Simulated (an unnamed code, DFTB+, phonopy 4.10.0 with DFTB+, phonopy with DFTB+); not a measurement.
# NaGeCl3 (Pm-3m): cheap methods against DFT phonons, part 2 of 2

What does a cheap method lose on the vibrations of NaGeCl3 (Pm-3m)?

unnamed code; DFT LDA, scalar-relativistic, plane waves, PAW (first level; the others are named where they enter).

So far, highest frequency (cm⁻¹): step 6 (reference phonons by linear response, LDA) 281; step 8 (from forces to phonons, DFTB+ GFN1-xTB) 290.

The structure was built from a prototype and need not be the compound's stable phase.

## (10) The level's own cell, DFTB+ GFN1-xTB

A level has its own equilibrium cell, which is sought here; levels that aren't relaxed below take the first one's cell. 

Input file relax.py:

```python
import os
import numpy as np
from ase.io import read, write
from ase.units import Rydberg
from ase.calculators.dftb import Dftb
from ase.constraints import FixSymmetry
from ase.optimize import BFGS
from ase.filters import FrechetCellFilter

def calculator(label):
    return Dftb(label=label, directory=label, kpts={'size': (6, 6, 6), 'gamma': True}, Hamiltonian_='xTB', Hamiltonian_Method='GFN1-xTB', Hamiltonian_SCCTolerance=1e-8, Hamiltonian_MaxSCCIterations=200, Hamiltonian_Filling='Fermi { Temperature [K] = 1160 }', Hamiltonian_Mixer='Broyden { MixingParameter = 0.1 }')

atoms = read('POSCAR')
atoms.set_constraint(FixSymmetry(atoms))
atoms.calc = calculator('relax')
opt = BFGS(FrechetCellFilter(atoms), trajectory='relax.traj')
if not opt.run(fmax=0.002, steps=60):
    raise RuntimeError('relaxation not converged')
print('cell', atoms.cell.cellpar().round(4), 'volume per atom', round(atoms.get_volume() / len(atoms), 4))
atoms.set_constraint()
if not os.environ.get('OMPI_COMM_WORLD_RANK', '0').strip('0'):
    write('POSCAR_relaxed', atoms, format='vasp', direct=True, parallel=False)
```

Input file POSCAR:

```
Na Ge Cl
 1.0000000000000000
     5.0573941246813279    0.0000000000000000   -0.0000000000000000
     0.0000000000000000    5.0573941246813279    0.0000000000000000
     0.0000000000000000    0.0000000000000000    5.0573941246813279
 Na  Ge  Cl 
   1   1   3
Direct
 -0.0000000000000000 -0.0000000000000000  0.0000000000000000
  0.5000000000000000  0.5000000000000000  0.5000000000000000
  0.5000000000000000  0.5000000000000000 -0.0000000000000000
  0.5000000000000000 -0.0000000000000000  0.5000000000000000
  0.0000000000000000  0.5000000000000000  0.5000000000000000
```

The run is started by

```sh
> OMP_NUM_THREADS=2 python relax.py
```

Relaxation path:

| step | energy less that of the first step (eV) | volume (Å³) |
| --- | --- | --- |
| 1 | 0.0000 | 129.35 |
| 2 | -0.0496 | 128.18 |
| 3 | -0.4165 | 113.68 |
| 4 | -0.4216 | 118.51 |
| 5 | -0.4469 | 116.29 |
| 6 | -0.4470 | 116.10 |
| 7 | -0.4470 | 116.12 |

| conventional cell, symmetrised | before | after | change |
| --- | --- | --- | --- |
| a (Å) | 5.057 | 4.879 | -3.5 % |
| b (Å) | 5.057 | 4.879 | -3.5 % |
| c (Å) | 5.057 | 4.879 | -3.5 % |
| volume (Å³/atom) | 25.87 | 23.22 | -10.2 % |

Final coordinates:

```
Na Ge Cl
1.0
     4.87866    0.00000    0.00000
     0.00000    4.87866    0.00000
     0.00000    0.00000    4.87866
Na Ge Cl
1 1 3
Direct
  0.00000 0.00000 0.00000
  0.50000 0.50000 0.50000
  0.50000 0.50000 0.00000
  0.50000 0.00000 0.50000
  0.00000 0.50000 0.50000
```

Worked out from the results:

```yaml
volume_per_atom: 23.22 Å³
```

Its volume is 10.2 % below that of the first level.

## (11) Displaced cells, DFTB+ GFN1-xTB (own cell)

Input file forces.py:

```python
import os
import numpy as np
from ase.io import read, write
from ase.units import Rydberg
from ase.calculators.dftb import Dftb
from glob import glob

def calculator(label):
    return Dftb(label=label, directory=label, kpts={'size': (3, 3, 3), 'gamma': True}, Hamiltonian_='xTB', Hamiltonian_Method='GFN1-xTB', Hamiltonian_SCCTolerance=1e-8, Hamiltonian_MaxSCCIterations=200, Hamiltonian_Filling='Fermi { Temperature [K] = 1160 }', Hamiltonian_Mixer='Broyden { MixingParameter = 0.1 }')

forces = []
for name in sorted(glob('POSCAR-*')):
    atoms = read(name, format='vasp')
    atoms.calc = calculator(name.replace('POSCAR', 'disp'))
    forces.append(atoms.get_forces())
    print(name, 'energy', round(atoms.get_potential_energy(), 6), 'eV  largest force', round(float(abs(forces[-1]).max()), 5), 'eV/A', flush=True)
np.save('forces.npy', np.array(forces))
```

Input file POSCAR:

```
Na Ge Cl
 1.0000000000000000
     4.8786598000000012    0.0000000000000000    0.0000000000000000
     0.0000000000000000    4.8786598000000012    0.0000000000000000
     0.0000000000000000    0.0000000000000000    4.8786598000000012
 Na  Ge  Cl 
   1   1   3
Direct
  0.0000000000000000  0.0000000000000000  0.0000000000000000
  0.4999999999999999  0.4999999999999999  0.4999999999999999
  0.4999999999999999  0.4999999999999999  0.0000000000000000
  0.4999999999999999  0.0000000000000000  0.4999999999999999
  0.0000000000000000  0.4999999999999999  0.4999999999999999
```

Input file displace.py:

```python
import phonopy
from phonopy.interface.calculator import read_crystal_structure, write_supercells_with_displacements
cell, info = read_crystal_structure('POSCAR', interface_mode='vasp')
ph = phonopy.Phonopy(cell, supercell_matrix=[2, 2, 2], primitive_matrix='P')
ph.generate_displacements(distance=0.01)
write_supercells_with_displacements('vasp', ph.supercell, ph.supercells_with_displacements)
ph.save('phonopy_disp.yaml')
print(len(ph.supercells_with_displacements), 'displaced supercells of', len(ph.supercell), 'atoms')
```

The run is started by

```sh
> python displace.py
> OMP_NUM_THREADS=2 python forces.py
```

The largest force components lie between 0.075 and 0.17 eV/Å.

## (12) From forces to phonons, DFTB+ GFN1-xTB (own cell)

Input file phonons.py:

```python
import numpy as np
import phonopy

ph = phonopy.load('phonopy_disp.yaml', produce_fc=False, is_nac=False)
f = np.load('forces.npy')
ph.forces = f - f.mean(axis=1, keepdims=True)
ph.produce_force_constants()
ph.symmetrize_force_constants()
ph.run_mesh([2, 2, 2], is_gamma_center=True)
m = ph.get_mesh_dict()
for q, w, x in zip(m['qpoints'], m['weights'], m['frequencies']):
    print('q', np.round(q, 4), 'weight', w, 'THz', np.round(x, 3))
ph.run_mesh([15, 15, 15], is_gamma_center=True)
ph.run_thermal_properties(temperatures=[100, 300], cutoff_frequency=0.05)
for t, F, S, C in zip(*ph.thermal_properties.thermal_properties):
    print(f'T {t:.0f} K  F {F:.3f} kJ/mol  S {S:.3f} J/K/mol  Cv {C:.3f} J/K/mol')
```

The run is started by

```sh
> python phonons.py
```

Numbers from this step:

| Quantity | Value |
| --- | --- |
| share of modes beyond 3i cm⁻¹ on the dense interpolated mesh | 0.1335 |
| lowest frequency on the path | -134.2 cm⁻¹ |
| highest optical zone-centre mode (no LO-TO term) | 124.1 cm⁻¹ |
| lowest optical zone-centre mode | -134.2 cm⁻¹ |
| lowest mode on the q mesh (acoustic ones at the zone centre apart) | -134.2 cm⁻¹ |

No LO-TO term; unit eigenvectors of the mass-weighted matrix. Modes at Γ, with each element's share of the kinetic energy (negative means imaginary):

| mode | frequency (cm⁻¹) | symmetry | Na % | Ge % | Cl % |
| --- | --- | --- | --- | --- | --- |
| 1 | -134.2 | T1u | 24 | 0 | 76 |
| 2 | -134.2 | T1u | 24 | 0 | 76 |
| 3 | -134.2 | T1u | 24 | 0 | 76 |
| 4 | -88.6 | T1u | 62 | 1 | 36 |
| 5 | -88.6 | T1u | 62 | 1 | 36 |
| 6 | -88.6 | T1u | 62 | 1 | 36 |
| 7 | -74.4 | T2u | 0 | 0 | 100 |
| 8 | -74.4 | T2u | 0 | 0 | 100 |
| 9 | -74.4 | T2u | 0 | 0 | 100 |
| 10 | 0.0 | T1u | 11 | 36 | 53 |
| 11 | 0.0 | T1u | 11 | 36 | 53 |
| 12 | 0.0 | T1u | 11 | 36 | 53 |
| 13 | 124.1 | T1u | 2 | 63 | 35 |
| 14 | 124.1 | T1u | 2 | 63 | 35 |
| 15 | 124.1 | T1u | 2 | 63 | 35 |

Displacements in mode 3 (-134.2 cm⁻¹), the largest set to 1:
```
Na1  0.00  0.08  1.00
Ge2  0.00  0.00  0.01
Cl3  0.00 -0.06  0.89
Cl4  0.00  0.07 -0.78
Cl5  0.00 -0.06 -0.78
```

Displacements in mode 14 (124.1 cm⁻¹), the largest set to 1:
```
Na1  0.00 -0.18 -0.32
Ge2  0.00  0.55  1.00
Cl3  0.00 -0.30 -0.75
Cl4  0.00 -0.41 -0.54
Cl5  0.00 -0.30 -0.54
```

Frequencies (cm⁻¹) at each irreducible wavevector; negative means imaginary. Frequencies by wavevector:

| q (fractions) | star | mode 1 | mode 2 | mode 3 | mode 4 | mode 13 | mode 14 | mode 15 |
| --- | --- | --- | --- | --- | --- | --- | --- | --- |
| 0 0 0 | 1 | -134.2 | -134.2 | -134.2 | -88.62 | 124.1 | 124.1 | 124.1 |
| -0.5 0 0 | 3 | -104.5 | -104.5 | -92.97 | -92.97 | 347.2 | 397.8 | 423.8 |
| -0.5 -0.5 0 | 3 | -78.24 | -49.66 | -49.66 | -39.49 | 400.9 | 422.7 | 422.7 |
| -0.5 -0.5 -0.5 | 1 | 123.3 | 123.3 | 123.3 | 202.8 | 425.4 | 425.4 | 425.4 |

Phonopy, no LO-TO term. The phonon branches at the labelled points (cm⁻¹):

| point | branch 1 | branch 2 | branch 3 | branch 4 | branch 12 | branch 13 | branch 14 | branch 15 |
| --- | --- | --- | --- | --- | --- | --- | --- | --- |
| Γ | -134 | -134 | -134 | -89 | 0 | 124 | 124 | 124 |
| halfway | -123 | -123 | -86 | -86 | 124 | 252 | 281 | 292 |
| X | -105 | -105 | -93 | -93 | 174 | 347 | 398 | 424 |
| halfway | -94 | -78 | -42 | -8 | 294 | 342 | 398 | 423 |
| M | -78 | -50 | -50 | -40 | 395 | 401 | 423 | 423 |
| halfway | -111 | -74 | -63 | 18 | 279 | 283 | 294 | 294 |
| Γ | -134 | -134 | -134 | -89 | 0 | 124 | 124 | 124 |
| halfway | 68 | 72 | 72 | 134 | 284 | 296 | 296 | 296 |
| R | 123 | 123 | 123 | 203 | 402 | 425 | 425 | 425 |
| halfway | 74 | 89 | 92 | 135 | 298 | 339 | 398 | 424 |
| X | -105 | -105 | -93 | -93 | 174 | 347 | 398 | 424 |
| jump to R | 123 | 123 | 123 | 203 | 402 | 425 | 425 | 425 |
| halfway | 92 | 92 | 122 | 179 | 395 | 401 | 424 | 424 |
| M | -78 | -50 | -50 | -40 | 395 | 401 | 423 | 423 |

The phonon density of states has structure finer than the step of the table below, so its rows give means over 10 cm⁻¹, whole bins alone (the curve runs from -144 to 444 cm⁻¹). Peaks (cm⁻¹: height): Cl 59.1: 0.0471, 85.0: 0.0476, 114.5: 0.0465, 155.2: 0.0459, 299.4: 0.0446, 362.2: 0.0468, 395.5: 0.0453; Ge 125.6: 0.0191, 155.2: 0.0361, 192.2: 0.0302, 221.8: 0.019, 262.4: 0.0436, 310.5: 0.0401, 336.4: 0.0367; Na -85.1: 0.00817, 103.5: 0.0248, 221.8: 0.0362, 317.9: 0.0428, 384.4: 0.0499, 417.7: 0.0476.

Phonopy on the run's constants, 11x11x11 mesh, Gaussian sigma 4.2 cm-1. The phonon density of states by wavenumber; means over each step; values in 1/cm⁻¹/cell:

| wavenumber (cm⁻¹) | Cl | Ge | Na |
| --- | --- | --- | --- |
| -130 | 0.00275 | 2.6e-6 | 8.2e-4 |
| -120 | 0.00416 | 1.9e-5 | 0.00107 |
| -110 | 0.00628 | 7.5e-5 | 0.00101 |
| -100 | 0.0100 | 1.6e-4 | 0.00144 |
| -90 | 0.0149 | 3.2e-4 | 0.00555 |
| -80 | 0.0174 | 3.8e-4 | 0.00622 |
| -70 | 0.0188 | 2.2e-4 | 0.00298 |
| -60 | 0.0218 | 2.7e-4 | 0.00166 |
| -50 | 0.0335 | 6.9e-4 | 0.00146 |
| -40 | 0.0233 | 7.5e-4 | 9.1e-4 |
| -30 | 0.00976 | 1.0e-4 | 7.5e-4 |
| -20 | 0.00522 | 4.9e-5 | 7.7e-4 |
| -10 | 0.00270 | 1.0e-4 | 8.6e-4 |
| 0 | 9.6e-4 | 2.9e-4 | 4.1e-4 |
| 10 | 0.00605 | 0.00171 | 0.00238 |
| 20 | 0.00888 | 0.00184 | 0.00255 |
| 30 | 0.00320 | 1.4e-4 | 1.7e-4 |
| 40 | 0.00712 | 4.7e-5 | 4.0e-5 |
| 50 | 0.0232 | 1.2e-4 | 1.4e-4 |
| 60 | 0.0423 | 1.7e-4 | 3.0e-4 |
| 70 | 0.0184 | 5.5e-4 | 3.9e-4 |
| 80 | 0.0302 | 0.00617 | 0.00358 |
| 90 | 0.0458 | 0.00639 | 0.00758 |
| 100 | 0.0275 | 0.00221 | 0.0210 |
| 110 | 0.0316 | 7.5e-4 | 0.0146 |
| 120 | 0.0408 | 0.00996 | 0.00222 |
| 130 | 0.0189 | 0.0101 | 2.8e-4 |
| 140 | 0.0129 | 0.00115 | 1.6e-4 |
| 150 | 0.0392 | 0.0171 | 5.1e-4 |
| 160 | 0.0451 | 0.0203 | 6.1e-4 |
| 170 | 0.0399 | 0.00124 | 3.6e-4 |
| 180 | 0.0300 | 0.00306 | 3.3e-4 |
| 190 | 0.0359 | 0.0231 | 5.8e-4 |
| 200 | 0.0180 | 0.00694 | 4.3e-4 |
| 210 | 0.00496 | 0.00126 | 0.00612 |
| 220 | 0.0222 | 0.0133 | 0.0297 |
| 230 | 0.0105 | 0.00646 | 0.0153 |
| 240 | 2.7e-4 | 1.4e-4 | 9.6e-4 |
| 250 | 1.4e-4 | 0.00231 | 5.0e-6 |
| 260 | 0.00197 | 0.0306 | 1.0e-4 |
| 270 | 0.00124 | 0.0175 | 7.9e-5 |
| 280 | 9.1e-5 | 6.2e-4 | 2.6e-6 |
| 290 | 0.00668 | 4.6e-4 | 8.1e-5 |
| 300 | 0.0349 | 0.0110 | 0.00131 |
| 310 | 0.0103 | 0.0332 | 0.0186 |
| 320 | 7.3e-4 | 0.0135 | 0.0308 |
| 330 | 1.6e-4 | 0.0247 | 0.00323 |
| 340 | 2.5e-4 | 0.0248 | 4.3e-4 |
| 350 | 0.00466 | 0.00333 | 7.7e-5 |
| 360 | 0.0355 | 3.0e-4 | 3.3e-4 |
| 370 | 0.0134 | 1.1e-4 | 0.00167 |
| 380 | 0.00248 | 9.2e-5 | 0.0283 |
| 390 | 0.0291 | 8.8e-5 | 0.0235 |
| 400 | 0.0224 | 1.5e-5 | 9.5e-4 |
| 410 | 0.00108 | 1.4e-5 | 0.0103 |
| 420 | 4.1e-4 | 4.5e-5 | 0.0381 |
| 430 | 5.3e-5 | 4.0e-6 | 0.00547 |

The thermal lines of the log leave the imaginary modes out and are not taken as results.

The highest mode goes from 281 cm⁻¹ in the first level to 425 cm⁻¹, in a cell 10.2 % smaller.

## (13) Side by side: unnamed-code LDA and DFTB+ GFN1-xTB (own cell)

Modes are paired by rank here, not by symmetry.

Worked out from the results:

```yaml
root_mean_square_difference: 148.9 cm⁻¹
largest_difference: 283.6 cm⁻¹
```

The 12 of 57 modes that differ most. Frequencies side by side:

| q (reciprocal lattice) | mode | unnamed-code LDA (cm⁻¹) | DFTB+ GFN1-xTB (own cell) (cm⁻¹) |
| --- | --- | --- | --- |
| 0 0 -0.5 | 13 | 84.36 | 347.2 |
| 0 -0.5 -0.5 | 10 | 90.98 | 335.9 |
| 0 -0.5 -0.5 | 11 | 115.8 | 335.9 |
| -0.5 -0.5 -0.5 | 1 | -90.09 | 123.3 |
| -0.5 -0.5 -0.5 | 2 | -90.09 | 123.3 |
| -0.5 -0.5 -0.5 | 3 | -90.09 | 123.3 |
| -0.5 -0.5 -0.5 | 4 | -80.78 | 202.8 |
| -0.5 -0.5 -0.5 | 5 | -80.78 | 202.8 |
| -0.5 -0.5 -0.5 | 6 | -80.78 | 202.8 |
| -0.5 -0.5 -0.5 | 7 | 122.6 | 334.8 |
| -0.5 -0.5 -0.5 | 11 | 184.5 | 401.9 |
| -0.5 -0.5 -0.5 | 12 | 184.5 | 401.9 |

Differences on the mesh leave out the acoustic modes at Γ and count each listed wavevector once.

The largest difference on the solved modes is 283.6 cm⁻¹, 101 % of the first level's highest frequency, between 81i and 203 cm⁻¹ as paired by rank.

## (14) Displaced cells, DFTB+ GFN2-xTB

Extended tight binding keeps a minimal basis and fitted matrix elements, to save cost against DFT; its parameters were fitted to molecules.

This step: GFN2-xTB tight binding, periodic (DFTB+ 25.1).

forces.py, as its differences from that of step 11:

```diff
@@ -8,3 +8,3 @@
 def calculator(label):
-    return Dftb(label=label, directory=label, kpts={'size': (3, 3, 3), 'gamma': True}, Hamiltonian_='xTB', Hamiltonian_Method='GFN1-xTB', Hamiltonian_SCCTolerance=1e-8, Hamiltonian_MaxSCCIterations=200, Hamiltonian_Filling='Fermi { Temperature [K] = 1160 }', Hamiltonian_Mixer='Broyden { MixingParameter = 0.1 }')
+    return Dftb(label=label, directory=label, kpts={'size': (3, 3, 3), 'gamma': True}, Hamiltonian_='xTB', Hamiltonian_Method='GFN2-xTB', Hamiltonian_SCCTolerance=1e-8, Hamiltonian_MaxSCCIterations=200, Hamiltonian_Filling='Fermi { Temperature [K] = 1160 }', Hamiltonian_Mixer='Broyden { MixingParameter = 0.1 }')
```

Input file POSCAR:

```
Na Ge Cl
 1.0000000000000000
     5.0573941246813279    0.0000000000000000   -0.0000000000000000
     0.0000000000000000    5.0573941246813279    0.0000000000000000
     0.0000000000000000    0.0000000000000000    5.0573941246813279
 Na  Ge  Cl 
   1   1   3
Direct
 -0.0000000000000000 -0.0000000000000000  0.0000000000000000
  0.5000000000000000  0.5000000000000000  0.5000000000000000
  0.5000000000000000  0.5000000000000000 -0.0000000000000000
  0.5000000000000000 -0.0000000000000000  0.5000000000000000
  0.0000000000000000  0.5000000000000000  0.5000000000000000
```

displace.py is that of step 11.

The run is started by

```sh
> python displace.py
> OMP_NUM_THREADS=2 python forces.py
```

The largest force components lie between 0.012 and 0.050 eV/Å.

## (15) From forces to phonons, DFTB+ GFN2-xTB

phonons.py is that of step 12.

The run is started by

```sh
> python phonons.py
```

Worked out from the results:

```yaml
share_of_modes_beyond_3i_cm_minus1_on_the_dense_interpolated_mesh: 0.5616
lowest_frequency_on_the_path: -157.4 cm⁻¹
highest_optical_zone_centre_mode_no_lo_to_term: 218.3 cm⁻¹
lowest_optical_zone_centre_mode: -72.46 cm⁻¹
lowest_mode_on_the_q_mesh_acoustic_ones_at_the_zone_centre_apart: -157.4 cm⁻¹
```

No LO-TO term; unit eigenvectors of the mass-weighted matrix. The modes at Γ (shares of kinetic energy by element, %) (negative means imaginary):

| mode | frequency (cm⁻¹) | symmetry | Na % | Ge % | Cl % |
| --- | --- | --- | --- | --- | --- |
| 1 | -72.5 | T1u | 5 | 12 | 84 |
| 2 | -72.5 | T1u | 5 | 12 | 84 |
| 3 | -72.5 | T1u | 5 | 12 | 84 |
| 4 | -40.2 | T2u | 0 | 0 | 100 |
| 5 | -40.2 | T2u | 0 | 0 | 100 |
| 6 | -40.2 | T2u | 0 | 0 | 100 |
| 7 | 0.0 | T1u | 11 | 36 | 53 |
| 8 | 0.0 | T1u | 11 | 36 | 53 |
| 9 | 0.0 | T1u | 11 | 36 | 53 |
| 10 | 120.3 | T1u | 79 | 20 | 1 |
| 11 | 120.3 | T1u | 79 | 20 | 1 |
| 12 | 120.3 | T1u | 79 | 20 | 1 |
| 13 | 218.3 | T1u | 5 | 32 | 63 |
| 14 | 218.3 | T1u | 5 | 32 | 63 |
| 15 | 218.3 | T1u | 5 | 32 | 63 |

Displacements in mode 3 (-72.5 cm⁻¹), the largest set to 1:
```
Na1  0.01 -0.01 -0.48
Ge2  0.01 -0.01 -0.43
Cl3 -0.02  0.02 -0.81
Cl4 -0.02 -0.01  1.00
Cl5  0.01  0.02  1.00
```

Displacements in mode 10 (120.3 cm⁻¹), the largest set to 1:
```
Na1  0.02  1.00  0.55
Ge2 -0.01 -0.28 -0.16
Cl3  0.00  0.00 -0.04
Cl4  0.00 -0.07  0.00
Cl5  0.00  0.00  0.00
```

Frequencies (cm⁻¹) at each irreducible wavevector; negative means imaginary. Frequencies by wavevector:

| q (fractions) | star | mode 1 | mode 2 | mode 3 | mode 4 | mode 13 | mode 14 | mode 15 |
| --- | --- | --- | --- | --- | --- | --- | --- | --- |
| 0 0 0 | 1 | -72.46 | -72.46 | -72.46 | -40.18 | 218.3 | 218.3 | 218.3 |
| -0.5 0 0 | 3 | -144.8 | -135 | -70.75 | -54.46 | 155.1 | 160.4 | 281.4 |
| -0.5 -0.5 0 | 3 | -157.4 | -157.4 | -145.3 | -106.1 | 162.9 | 239.8 | 315 |
| -0.5 -0.5 -0.5 | 1 | -152.7 | -152.7 | -152.7 | -105 | 239.7 | 239.7 | 345.8 |

The thermal lines of the log leave the imaginary modes out and are not taken as results.

The highest mode goes from 281 cm⁻¹ in the first level to 346 cm⁻¹ in the same cell, which was relaxed with LDA and not with GFN2-xTB.

## (16) The two compared: unnamed-code LDA and DFTB+ GFN2-xTB

Worked out from the results:

```
root-mean-square difference : 75.99 cm⁻¹
largest difference          : 143.2 cm⁻¹
```

The 12 of 57 modes that differ most. Frequencies side by side:

| q (reciprocal lattice) | mode | unnamed-code LDA (cm⁻¹) | DFTB+ GFN2-xTB (cm⁻¹) |
| --- | --- | --- | --- |
| 0 0 0 | 10 | 5.26 | 120.3 |
| 0 0 0 | 11 | 5.26 | 120.3 |
| 0 0 0 | 12 | 5.26 | 120.3 |
| 0 0 0 | 13 | 77.3 | 218.3 |
| 0 0 0 | 14 | 77.3 | 218.3 |
| 0 0 0 | 15 | 77.3 | 218.3 |
| 0 -0.5 -0.5 | 5 | 51.51 | -66.4 |
| 0 -0.5 -0.5 | 6 | 51.51 | -66.4 |
| 0 -0.5 -0.5 | 8 | 73.74 | -39.76 |
| -0.5 -0.5 -0.5 | 7 | 122.6 | -20.57 |
| -0.5 -0.5 -0.5 | 8 | 122.6 | -20.57 |
| -0.5 -0.5 -0.5 | 9 | 122.6 | -20.57 |

Differences on the mesh leave out the acoustic modes at Γ and count each listed wavevector once.

The largest difference on the solved modes is 143.2 cm⁻¹, 51 % of the first level's highest frequency, between 123 and 21i cm⁻¹ as paired by rank.

## (17) The ladder

Results are set side by side.

The reference's highest value is that of its solved modes. Ladder, by row:

| level | volume (Å³/atom) | highest (cm⁻¹) | mean of the real modes (cm⁻¹) | deepest imaginary point, path included (cm⁻¹; 0: none) | zero-point energy (eV/cell) | CPU time (s) |
| --- | --- | --- | --- | --- | --- | --- |
| unnamed-code LDA | 25.87 | 280.9 | 124.8 | -101.4 | – | 173.2 |
| DFTB+ GFN1-xTB | 25.87 | 289.6 | 109.7 | -221.8 | – | – |
| DFTB+ GFN1-xTB (own cell) | 23.22 | 425.4 | 214.2 | -134.2 | – | – |
| DFTB+ GFN2-xTB | 25.87 | 345.8 | 159.6 | -157.4 | – | – |

The highest mode spans 280.9 to 425.4 cm⁻¹ over the rows.

## (18) Summary of results

| Property | Result |
| --- | --- |
| space group after relaxation | Pm-3m |
| volume per atom | 25.9 Å³ |
| gap on the k-mesh | 0.122 eV |
| highest optical zone-centre mode (no LO-TO term) (first level) | 77.3 cm⁻¹ |
| lowest mode on the q mesh (acoustic ones at the zone centre apart) (first level) | -101.4 cm⁻¹ |
| highest frequency, unnamed-code LDA | 280.9 cm⁻¹ |
| highest frequency, DFTB+ GFN1-xTB | 289.6 cm⁻¹ |
| highest frequency, DFTB+ GFN1-xTB (own cell) | 425.4 cm⁻¹ |
| highest frequency, DFTB+ GFN2-xTB | 345.8 cm⁻¹ |

**Reading.** In the first level's cell, DFTB+ GFN2-xTB misses unnamed-code LDA by 27 %, and DFTB+ GFN1-xTB, the farthest, misses it by 41 % of its highest frequency (root mean square). Each in its own relaxed cell, DFTB+ GFN1-xTB misses unnamed-code LDA by 53 % of its highest frequency (root mean square). With unnamed-code LDA, NaGeCl3 is unstable, with a mode at 101i cm⁻¹, and its spectrum reaches 281 cm⁻¹. Imaginary modes count as negative numbers here; near zero a small change of the force constants moves a frequency far, so these shares overstate differences in soft modes and another measure could rank the levels otherwise. Where modes are paired by rank, a crossing of modes can hide larger changes than these shares show. No LO-TO term was added to the displaced-cell results, so polar modes near Γ lack their splitting. Fitted and semiempirical models are trusted only near the systems that they were fitted to. These are harmonic frequencies at zero temperature: anharmonic shifts and linewidths and thermal expansion are left out. The structure is a hypothetical one, built on a prototype.

[Host names and launcher messages were left out of these logs when they were recorded.]

[Logs are printed without paths, hosts, clocks, repeated set-up lines and the standing remarks that a program may print on its own settings, such as how far it seeks lower states.]

[Hosts, paths, dates, database ids (printed as entryN), source tags and the programs' standing remarks are cut or masked in the printed files.]
